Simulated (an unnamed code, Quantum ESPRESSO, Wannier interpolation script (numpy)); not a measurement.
## 1 ML Ni on Rh(001), 1 substrate layers: anomalous Hall and Nernst conductivities from Wannier functions

How large a transverse current does the Berry curvature of 1 ML Ni on Rh(001), 1 substrate layers drive, and how does it follow the filling?

Method: PBE, plane waves, spinors with spin–orbit coupling; Wannier interpolation on the unnamed code's states.

### 1. Starting point

The cell holds 2 atoms: 1 Rh and 1 Ni. Cell: a = 2.684 Å, b = 2.684 Å, c = 15.751 Å, α = 90.0°, β = 90.0°, γ = 90.0°. pseudomorphic film on a typed substrate lattice, hard-sphere layer spacings, unrelaxed, 14 A of vacuum. Vacuum lies along c.

Coordinates:

```cif
data_structure
_symmetry_space_group_name_H-M 'P 1'
_symmetry_Int_Tables_number 1
_cell_length_a 2.6840
_cell_length_b 2.6840
_cell_length_c 15.7507
_cell_angle_alpha 90.000
_cell_angle_beta 90.000
_cell_angle_gamma 90.000
_cell_volume 113.46
loop_
_atom_site_label
_atom_site_type_symbol
_atom_site_fract_x
_atom_site_fract_y
_atom_site_fract_z
_atom_site_occupancy
Rh1 Rh 0.00000 0.00000 0.44443 1
Ni2 Ni 0.50000 0.50000 0.55557 1
```

 

### 2. Self-consistent run

Without spin–orbit coupling the anomalous Hall conductivity of a collinear magnet vanishes, so the run uses two-component states. It also sets the energy scale for the windows of the Wannier step. With the coupling on, the direction of the moments lowers the symmetry and decides which components may be finite. A path through the zone is solved too, as a test for the model.

Starting order: parallel moments, majority spin along (0.00, 0.00, 1.00).

input.yaml

```yaml
crystal:
  lattice:
    - [2.683965, 0.0, 0.0]
    - [0.0, 2.683965, 0.0]
    - [0.0, 0.0, 15.750657]
  atoms:
    - { symbol: Rh, position: [0.0, 0.0, 0.444426] }
    - { symbol: Ni, position: [0.5, 0.5, 0.555574], spin: 1.0, spin_axis: [0.0, 0.0, 1.0] }
kpoints:
  mp_grid: { grid: [8, 8, 1] }
  band_path:
    path: [[0.0, 0.0, 0.0], [0.0, 0.5, 0.0], [0.5, 0.5, 0.0], [0.0, 0.0, 0.0]]
    npoints: 15
scf:
  occupations: { method: fermi_dirac, width: 0.05 }
  n_extra_bands: 19
  max_iter: 120
hamiltonian:
  xc: pbe
  pseudopotentials: { kind: nc_fr }
magnetization:
  noncollinear: true
  spin_orbit: true
basis:
  ecutwfc: 1070.0
output:
  write_bands: true
  eigenvalues: true
checkpoint:
  write: ck
```

Started as:

```sh
$ dft run input.yaml --threads 2 --pin off --max-ram 6144MiB --backend cpu --events-out ev --progress --plain --runs-dir out
```

Numbers of over 12 decimals in the logs are rounded to 6 here.

Log:

```text
Warning: basis.ecutwfc = 1070 eV is below the records' recommended 1333.357926 eV, and the density's cutoff is lower with it unless basis.ecutrho_ratio is high enough to keep the records' density cutoff: compare with a run at a higher cutoff
scf.n_extra_bands = 19 over 35 filled bands (N_el = 35.0): the run solves 54 bands
Engine: dft, aarch64-unknown-linux-gnu
Pseudopotentials: kind: nc_fr
Pseudopotential: Rh, nc_fr, valence charge 17, recommended cutoff 1197.300995 eV (normal), Rh.nc_fr.paw (PseudoDojo's, or run here from an input of PseudoDojo's: the run reads no file of this project's for it)
Pseudopotential: Ni, nc_fr, valence charge 18, recommended cutoff 1333.357926 eV (normal), Ni.nc_fr.paw (PseudoDojo's, or run here from an input of PseudoDojo's: the run reads no file of this project's for it)
Functional definition: PBE
  parameter kappa = 0.804
  parameter beta = 0.066725
  exchange = pbe_x(kappa = kappa, mu = beta*pi^2/3)
  correlation = pbe_c(beta = beta)
Crystal: 2 atoms, lattice volume = 113.463 Å³
Basis set: ecut = 1070 eV, 8965 PW (Γ)
Bands: 54, of which v1, the nominal top of the filled ones, is band 35 counted from 1 (34 counted from 0)
Symmetry: 4 space group operations + 4 with time reversal
Magnetic group: BNS 99.167 (UNI 827), of the structure as read, at distance tolerance 4.8e-5 Å
k-points: 15 of 64 (time reversal used)
Projection manifold: j_resolved (fully-relativistic pseudo-atomic orbitals)
Non-local potential: Rh, projectors of the file, l = 0: 2, l = 1: 4, l = 2: 4
Non-local potential: Ni, projectors of the file, l = 0: 2, l = 1: 4, l = 2: 4
Initial density: superposition of atomic densities (neutral atoms: chi_scale 0, normalization atom)
Starting moments: Σ|m| = 1 μB on 1 of 2 sites
Initial wavefunctions: pseudopotential atomic-orbital guess
Functional: x = pbe(κ = 0.804, μ = 0.219515), c = pbe(β = 0.066725)
SCF iter   1: F=—  HF=-7757.614665 eV  |F-HF|=—  |Δ(HF+E_count)|=         —  Δρ=1.34e-1  dr2=3.84e1  dr2_m=1.25e0  ethr=3.10e-3  |M|=1.80e-1 ∫|m|=2.16e-1 μB  |m|>n=1.3e-1 m-floor=1.3e-1 τ_xc=0.0e0 mc-row=1.3e-1  β_m=0.30  ⟨swp⟩=13.3  Hψ=6137  notcnv=0  defer=89
preconditioner: auto → none  [metal: Δε(μ)=0.012 eV  Ē_g=10.327 eV  σ=0.050 eV  W_gap=0.06  n_scr=10 (ndim 8)  ℏωp=15.2 eV  f_vac=0.650  D(μ)=3.88/eV (n_scr^D=32)  sad-step TF]
SCF iter   2: F=—  HF=-7756.257419 eV  |F-HF|=—  |Δ(HF+E_count)|=    1.36e0  Δρ=1.48e-1  dr2=3.98e1  dr2_m=1.28e0  ethr=3.10e-3  |M|=1.78e0 ∫|m|=1.79e0 μB  |m|>n=7.6e-2 m-floor=7.7e-2 τ_xc=4.8e-5 mc-row=7.7e-2  β_m=1.00  ⟨swp⟩=3.6  Hψ=1882  notcnv=0  defer=154
SCF iter   3: F=—  HF=-7754.413147 eV  |F-HF|=—  |Δ(HF+E_count)|=    1.84e0  Δρ=6.29e-2  dr2=3.76e0  dr2_m=1.03e0  ethr=3.10e-3  |M|=1.14e0 ∫|m|=1.23e0 μB  |m|>n=8.2e-2 m-floor=8.2e-2 τ_xc=3.0e-3 mc-row=8.2e-2 uncertified=114  β_m=0.30  ⟨swp⟩=3.0  Hψ=1732  notcnv=0  defer=152
SCF iter   4: F=—  HF=-7754.425256 eV  |F-HF|=—  |Δ(HF+E_count)|=   1.21e-2  Δρ=3.53e-2  dr2=3.21e0  dr2_m=4.10e-2  ethr=3.10e-3  |M|=1.73e0 ∫|m|=1.82e0 μB  |m|>n=4.7e-2 m-floor=5.4e-2 τ_xc=1.9e-3 mc-row=5.4e-2 uncertified=198  β_m=1.00  ⟨swp⟩=1.7  Hψ=988  notcnv=0  defer=152
SCF iter   5: F=—  HF=-7754.405215 eV  |F-HF|=—  |Δ(HF+E_count)|=   2.00e-2  Δρ=4.18e-2  dr2=1.61e0  dr2_m=4.55e-1  ethr=3.10e-3  |M|=1.41e0 ∫|m|=1.54e0 μB  |m|>n=2.8e-2 m-floor=2.8e-2 τ_xc=3.1e-3 mc-row=2.8e-2 uncertified=25  β_m=0.30  ⟨swp⟩=2.0  Hψ=714  notcnv=0  defer=152
SCF iter   6: F=—  HF=-7754.388970 eV  |F-HF|=—  |Δ(HF+E_count)|=   1.62e-2  Δρ=1.99e-2  dr2=6.61e-2  dr2_m=1.03e-1  ethr=3.10e-3  |M|=1.55e0 ∫|m|=1.67e0 μB  |m|>n=6.3e-3 m-floor=7.3e-3 τ_xc=2.9e-3 mc-row=7.3e-3 uncertified=128  β_m=0.30  ⟨swp⟩=1.0  Hψ=945  notcnv=0  defer=152
SCF iter   7: F=—  HF=-7754.396473 eV  |F-HF|=—  |Δ(HF+E_count)|=   7.50e-3  Δρ=1.07e-2  dr2=2.71e-2  dr2_m=3.00e-2  ethr=1.89e-4  |M|=1.62e0 ∫|m|=1.75e0 μB  |m|>n=0.0e0 m-floor=0.0e0 τ_xc=3.8e-3 mc-row=0.0e0 uncertified=13482  β_m=1.00  ⟨swp⟩=2.0  Hψ=999  notcnv=0  defer=152
SCF iter   8: F=—  HF=-7754.413992 eV  |F-HF|=—  |Δ(HF+E_count)|=   1.75e-2  Δρ=1.20e-2  dr2=1.65e-1  dr2_m=3.75e-2  ethr=7.73e-5  |M|=1.60e0 ∫|m|=1.73e0 μB  |m|>n=1.2e-5 m-floor=1.2e-5 τ_xc=4.1e-3 mc-row=1.2e-5 uncertified=975  β_m=0.30  ⟨swp⟩=1.7  Hψ=752  notcnv=0  defer=152
SCF iter   9: F=—  HF=-7754.445872 eV  |F-HF|=—  |Δ(HF+E_count)|=   3.19e-2  Δρ=2.44e-2  dr2=1.29e0  dr2_m=4.30e-2  ethr=7.73e-5  |M|=1.78e0 ∫|m|=1.91e0 μB  |m|>n=1.1e-1 m-floor=1.1e-1 τ_xc=4.2e-3 mc-row=1.1e-1 uncertified=5468  β_m=1.00  ⟨swp⟩=2.0  Hψ=1141  notcnv=0  defer=152
SCF iter  10: F=—  HF=-7754.403154 eV  |F-HF|=—  |Δ(HF+E_count)|=   4.27e-2  Δρ=1.06e-2  dr2=8.45e-3  dr2_m=2.91e-2  ethr=7.73e-5  |M|=1.71e0 ∫|m|=1.85e0 μB  |m|>n=0.0e0 m-floor=0.0e0 τ_xc=5.4e-3 mc-row=0.0e0 uncertified=2642  β_m=0.30  ⟨swp⟩=2.0  Hψ=1202  notcnv=0  defer=152
[...]
spin-set hold released at iteration 15 (site moments contracting): the magnetisation degrees of freedom join the quasi-Newton model from the next iteration; the mixer history was flushed
[...]
SCF iter  22: F=—  HF=-7754.415777 eV  |F-HF|=—  |Δ(HF+E_count)|=   4.73e-4  Δρ=1.37e-3  dr2=1.41e-4  dr2_m=4.85e-4  ethr=2.30e-7  |M|=1.72e0 ∫|m|=1.85e0 μB  |m|>n=0.0e0 m-floor=0.0e0 τ_xc=5.9e-3 mc-row=0.0e0 uncertified=367  β_m=0.12  ⟨swp⟩=3.1  Hψ=1270  notcnv=0  defer=148
SCF iter  23: F=—  HF=-7754.415955 eV  |F-HF|=—  |Δ(HF+E_count)|=   1.78e-4  Δρ=5.08e-4  dr2=3.87e-5  dr2_m=6.75e-5  ethr=2.30e-7  |M|=1.73e0 ∫|m|=1.86e0 μB  |m|>n=0.0e0 m-floor=0.0e0 τ_xc=5.7e-3 mc-row=0.0e0 uncertified=2610  β_m=0.32  ⟨swp⟩=3.5  Hψ=1485  notcnv=0  defer=148
SCF iter  24: F=—  HF=-7754.415972 eV  |F-HF|=—  |Δ(HF+E_count)|=   1.70e-5  Δρ=4.31e-4  dr2=4.47e-5  dr2_m=4.85e-5  ethr=1.11e-7  |M|=1.73e0 ∫|m|=1.86e0 μB  |m|>n=0.0e0 m-floor=0.0e0 τ_xc=5.7e-3 mc-row=0.0e0 uncertified=1058  β_m=0.60  ⟨swp⟩=1.3  Hψ=713  notcnv=0  defer=148
SCF iter  25: F=—  HF=-7754.416001 eV  |F-HF|=—  |Δ(HF+E_count)|=   2.94e-5  Δρ=2.20e-4  dr2=6.84e-5  dr2_m=1.26e-5  ethr=1.11e-7  |M|=1.74e0 ∫|m|=1.86e0 μB  |m|>n=0.0e0 m-floor=0.0e0 τ_xc=5.5e-3 mc-row=0.0e0 uncertified=15  β_m=0.65  ⟨swp⟩=2.9  Hψ=1052  notcnv=0  defer=148
SCF iter  26: F=—  HF=-7754.416006 eV  |F-HF|=—  |Δ(HF+E_count)|=   5.03e-6  Δρ=1.10e-4  dr2=1.26e-5  dr2_m=2.78e-6  ethr=1.11e-7  |M|=1.74e0 ∫|m|=1.87e0 μB  |m|>n=0.0e0 m-floor=0.0e0 τ_xc=5.5e-3 mc-row=0.0e0 uncertified=46  β_m=0.70  ⟨swp⟩=2.3  Hψ=985  notcnv=0  defer=148
SCF iter  27: F=—  HF=-7754.416009 eV  |F-HF|=—  |Δ(HF+E_count)|=   2.86e-6  Δρ=1.83e-4  dr2=7.10e-5  dr2_m=3.93e-6  ethr=3.60e-8  |M|=1.74e0 ∫|m|=1.87e0 μB  |m|>n=0.0e0 m-floor=0.0e0 τ_xc=5.6e-3 mc-row=0.0e0 uncertified=21  β_m=0.48  ⟨swp⟩=2.0  Hψ=997  notcnv=0  defer=148  recentre
SCF iter  28: F=—  HF=-7754.416007 eV  |F-HF|=—  |Δ(HF+E_count)|=   1.95e-6  Δρ=9.21e-5  dr2=1.92e-5  dr2_m=1.46e-6  ethr=3.60e-8  |M|=1.74e0 ∫|m|=1.87e0 μB  |m|>n=0.0e0 m-floor=0.0e0 τ_xc=5.6e-3 mc-row=0.0e0 uncertified=12  β_m=0.40  ⟨swp⟩=2.1  Hψ=867  notcnv=0  defer=148
SCF iter  29: F=—  HF=-7754.416007 eV  |F-HF|=—  |Δ(HF+E_count)|=   3.41e-7  Δρ=1.52e-5  dr2=6.48e-8  dr2_m=6.92e-8  ethr=2.86e-10  |M|=1.74e0 ∫|m|=1.87e0 μB  |m|>n=0.0e0 m-floor=0.0e0 τ_xc=5.7e-3 mc-row=0.0e0 uncertified=40  β_m=0.50  ⟨swp⟩=16.1  Hψ=5077  notcnv=0
SCF iter  30: F=—  HF=-7754.416007 eV  |F-HF|=—  |Δ(HF+E_count)|=   4.69e-8  Δρ=6.42e-6  dr2=3.03e-8  dr2_m=1.33e-8  ethr=1.85e-10  |M|=1.74e0 ∫|m|=1.87e0 μB  |m|>n=0.0e0 m-floor=0.0e0 τ_xc=5.5e-3 mc-row=0.0e0 uncertified=40  β_m=0.56  ⟨swp⟩=4.9  Hψ=2071  notcnv=0
SCF iter  31: F=-7754.416007 eV  HF=-7754.416007 eV  |F-HF|=8.21e-9  |Δ(HF+E_count)|=   8.86e-9  Δρ=3.14e-6  dr2=1.07e-8  dr2_m=3.26e-9  ethr=8.67e-11  |M|=1.74e0 ∫|m|=1.87e0 μB  |m|>n=0.0e0 m-floor=0.0e0 τ_xc=5.5e-3 mc-row=0.0e0 uncertified=24  ⟨swp⟩=5.0  Hψ=2209  notcnv=0
SCF 1 converged in 31 iterations: F = -7754.416007 eV  dr2 = 1.07e-8
NSCF: frozen V_eff on 46 k-points
SCF converged after 31 iterations
Magnetization: |M| = 1.7419 μB,  M = (+0.0000, -0.0000, +1.7419) μB
Absolute magnetization: 1.8686 μB (∫|m|)
  site 0: m = (+0.0000, -0.0000, +0.8571) μB, |m| = 0.8571 μB  (R = 1.07 Å)
  site 1: m = (+0.0000, -0.0000, +0.8736) μB, |m| = 0.8736 μB  (R = 1.07 Å)
Free energy (F): -7754.416007 eV
Harris-Foulkes:  -7754.416007 eV  (|F-HF|=8.21e-9)
Internal energy: -7754.382885 eV  (E = F + TS)
E sigma→0 (E₀):  -7754.399446 eV
Entropy (-TS):   -0.033122 eV (-16.561 meV/atom)
Fermi energy:    0.820498 eV
--- Per-component energies (eV) ---
  E_band       = -1027.287173
  E_kinetic    = 3208.658033
  E_local      = -31407.371673  (includes V_loc(G=0)·N_el)
  E_nonlocal   = -531.075266
  E_hartree    = 14364.661285
  E_xc         = -1095.139542
  E_vxc        = -1026.819247  (∫ρ·V_xc dr)
  E_ewald      = 7705.884279
  E_smearing   = -0.033122  (= −TS)
  E_closure    = -0.000000  (closes the sum)
  Σ components = -7754.416007   (vs F -7754.416007, Δ=0.00e0)
--- Band table (eV; the first three rows and the last of 15) ---
  k-point 0: bands = [... 31 lower, 0.2366, 0.2663, 0.4992, 0.5759, 0.6572, 0.8729, 1.2852, 1.4537, ... 15 higher]
  k-point 1: bands = [... 31 lower, 0.2859, 0.4541, 0.4734, 0.5235, 0.6964, 0.7542, 0.9017, 1.4058, ... 15 higher]
  k-point 2: bands = [... 31 lower, 0.0445, 0.1239, 0.3054, 0.5243, 0.6455, 1.2003, 1.3734, 1.5429, ... 15 higher]
  k-point 14: bands = [... 31 lower, 0.7661, 1.0776, 1.3326, 2.1544, 2.6677, 5.5216, 5.6013, 5.6670, ... 15 higher]
```

Run time: 2.6 min. Hardware: 2 threads of Arm Neoverse V2, shared host; peak memory 1.4 GiB; 5.2 min of CPU time.

Numbers from this step:

- Fermi energy: 0.8205 eV
- magnetization: 1.742 μB

Spin moment about the atom, smooth weight 0.5 Å wide by atom:

```csv
atom,x (μB),y (μB),z (μB),size
Rh1,0.000,0.000,0.783,0.783
Ni2,0.000,0.000,0.846,0.846
```

The run ends ferromagnetic, in the typed pattern.

The cutoff lies under the one recommended for these potentials, to save time; total energies need not be converged at it.

### 3. The Wannier set

The dense sums are done on a tight-binding model made from this coarse mesh. The frozen window covers the Fermi energy, where the model has to be best; the outer window reaches high to give the trial orbitals states to project on.

Trial orbitals: Rh 5s, Rh 5p, Rh 4d, Ni 4s, Ni 4p and Ni 3d (36 spinor functions). The windows are counted from the Fermi energy of the run before: outer to 38.0 eV above it, frozen to 3.0 eV.

input.yaml, the sections that differ from step 2:

```yaml
kpoints:
  mp_grid: { grid: [8, 8, 1] }
checkpoint:
  read: ck
  post_process_only: true
output:
  wannier:
    kmesh: [5, 5, 1]
    projections:
      - { species: Rh, l: s, shell: 5 }
      - { species: Rh, l: p, shell: 5 }
      - { species: Rh, l: d, shell: 4 }
      - { species: Ni, l: s, shell: 4 }
      - { species: Ni, l: p, shell: 4 }
      - { species: Ni, l: d, shell: 3 }
    seedname: w
    disentanglement:
      window: [-5.5, 38.82]
      frozen_window: [-5.5, 3.82]
      conv_tol: 1.0e-07
      mix: 1.0
    minimise: true
    conv_tol: 1.0e-05
    max_iter: 1500
    write_tb: true
    ahc: { kmesh: [20, 20, 1], sigma_tolerance_s_per_cm: 50.0 }
# crystal, scf, hamiltonian, magnetization, basis: as in step 2
```

Log:

```text
[...]
Rh: the file doesn't list 5p, so it is added from the neutral free atom
Ni: the file doesn't list 4p, so it is added from the neutral free atom
[...]
Crystal: 2 atoms, lattice volume = 113.463 Å³
Basis set: ecut = 1070 eV, 8965 PW (Γ)
Bands: 54, of which v1, the nominal top of the filled ones, is band 35 counted from 1 (34 counted from 0)
Symmetry: 4 space group operations + 4 with time reversal
[...]
k-points: 15 of 64 (time reversal used)
Projection manifold: j_resolved (fully-relativistic pseudo-atomic orbitals)
[...]
Stability of the state it starts from, as read at its close in the noncollinear treatment: not read negative (Ritz values of 1 − χ₀K, real part plus size of imaginary part, from 0.37 to 0.39, by its mixing steps under the symmetry group of the SCF that read it)
Starting moments: Σ|m| = 1 μB on 1 of 2 sites; this step starts from the density that it was given
[...]
NSCF: frozen V_eff on 15 k-points
SCF 1: post-processed at a frozen density
[...]
the Wannier pass solved 8 of the 25 points of its mesh, and has the states at the others by symmetry: states obtained by the crystal's operations at points that were solved too leave a residual of 2.89e-13 eV (read by the count's bands and the next), within 1.11e-5 eV
[...]
post-processed at a frozen density (a non-self-consistent diagonalisation pass)
Frozen density: held to its close (this run's Kohn–Sham map moves it by 1.013 times the closing residual that it is held to, a close tighter than 2.5e-8 e/Å³ being held as that figure; up to 4 times is held)
Magnetization: |M| = 1.7419 μB,  M = (+0.0000, -0.0000, +1.7419) μB
Absolute magnetization: 1.8686 μB (∫|m|)
  site 0: m = (+0.0000, -0.0000, +0.8571) μB, |m| = 0.8571 μB  (R = 1.07 Å)
  site 1: m = (+0.0000, -0.0000, +0.8736) μB, |m| = 0.8736 μB  (R = 1.07 Å)
Free energy (F): -7754.416007 eV
[...]
Internal energy: -7754.382885 eV  (E = F + TS)
E sigma→0 (E₀):  -7754.399446 eV
Entropy (-TS):   -0.033122 eV (-16.561 meV/atom)
Fermi energy:    0.820498 eV
[...]
--- Band table (eV; the first three rows and the last of 15) ---
  k-point 0: bands = [... 31 lower, 0.2366, 0.2663, 0.4992, 0.5759, 0.6572, 0.8729, 1.2852, 1.4537, ... 15 higher]
  k-point 1: bands = [... 31 lower, 0.2859, 0.4541, 0.4734, 0.5235, 0.6964, 0.7542, 0.9017, 1.4058, ... 15 higher]
  k-point 2: bands = [... 31 lower, 0.0445, 0.1239, 0.3054, 0.5243, 0.6455, 1.2003, 1.3734, 1.5429, ... 15 higher]
  k-point 14: bands = [... 31 lower, 0.7661, 1.0776, 1.3326, 2.1544, 2.6677, 5.5216, 5.6013, 5.6670, ... 15 higher]
Wannier search: line search 1 of at most 1500: gauge-dependent spread (as the search counts it) 24.3659663 Å², largest recent change 2.2e1 Å² and fall left 3.0e0 Å² against conv_tol 1.0e-5 Å², 0 stops escaped
WARN: <dir> 376 periodic images of 376 elements of H(R) lie 4.88e-4 to 1.95e-3 Å beyond their element's nearest image, near the 9.77e-4 Å window within which an element is shared among its images; whether they share it moves the interpolated H(k) by 2.0e-2 eV (Frobenius norm, root mean square over the Brillouin zone); at the model's own mesh points H(k) does not change
```

The job ended after 8.6 min (2 threads; peak memory 2.3 GiB).

Read from the output:

* gauge-invariant spread: 26.16 Å²
* total spread: 28.52 Å²
* line searches of the spread: 49
* subspace iterations: 864
* mean miss of frozen states between mesh points: 0.01488 eV

w.ahc.toml

```text
mesh = [20, 20, 1]
sigma_tolerance_s_per_cm = 50.0
# the errors of sigma are of its sum over the zone: they say nothing of the Wannier model that is summed
dis_n_iter = 864
dis_converged = true
minimise_n_iter = 49
minimise_converged = true
minimise_end = "settled"
b_vectors_match_mmn = true
fermi_source = "both-meshes"

[[fermi]]
fermi_ev = 0.8269
sigma_source = "wannier-interpolation"
sigma_s_per_cm = [-0.5535, -0.7757, -595.6500]

[fermi.scan]
fermi_ev = 0.8269
bz_sum = "stratified"
sigma_s_per_cm = [-0.5535, -0.7757, -595.6500]
sigma_error_s_per_cm = [0.9317, 1.0790, 9.0871]
stratified_sigma_s_per_cm = [-0.5535, -0.7757, -595.6500]
stratified_standard_error_s_per_cm = [0.9317, 1.0790, 9.0871]
near_crossing_error_s_per_cm = 14.6407
filled_states_min_max = [16, 21]
cells_refined = 0

[fermi.scan.terms_ang2]
omega_bar = [-0.0000, -0.0000, 0.0098]
d_a = [0.0026, 0.0036, 0.0089]
d_d = [0.0000, 0.0000, 2.7577]
```

[end of part 1 of 3]

[Logs and program files are shortened in this print: banners, set-up blocks, solver, clock and traceback lines can be left out without a mark of their own.]

[Logs are printed without paths, hosts, clocks, repeated set-up lines and the standing remarks that a program may print on its own settings, such as how far it seeks lower states.]

[Hosts, paths, dates, database ids (printed as entryN), source tags and the programs' standing remarks are cut or masked in the printed files.]

[Where a cell is said to come from a database of computed structures, the database is the Materials Project.]

[Lattice constants of own cells that a recipe calls measured were typed without a cited source.]

[This study's Quantum ESPRESSO runs used version 7.5.]
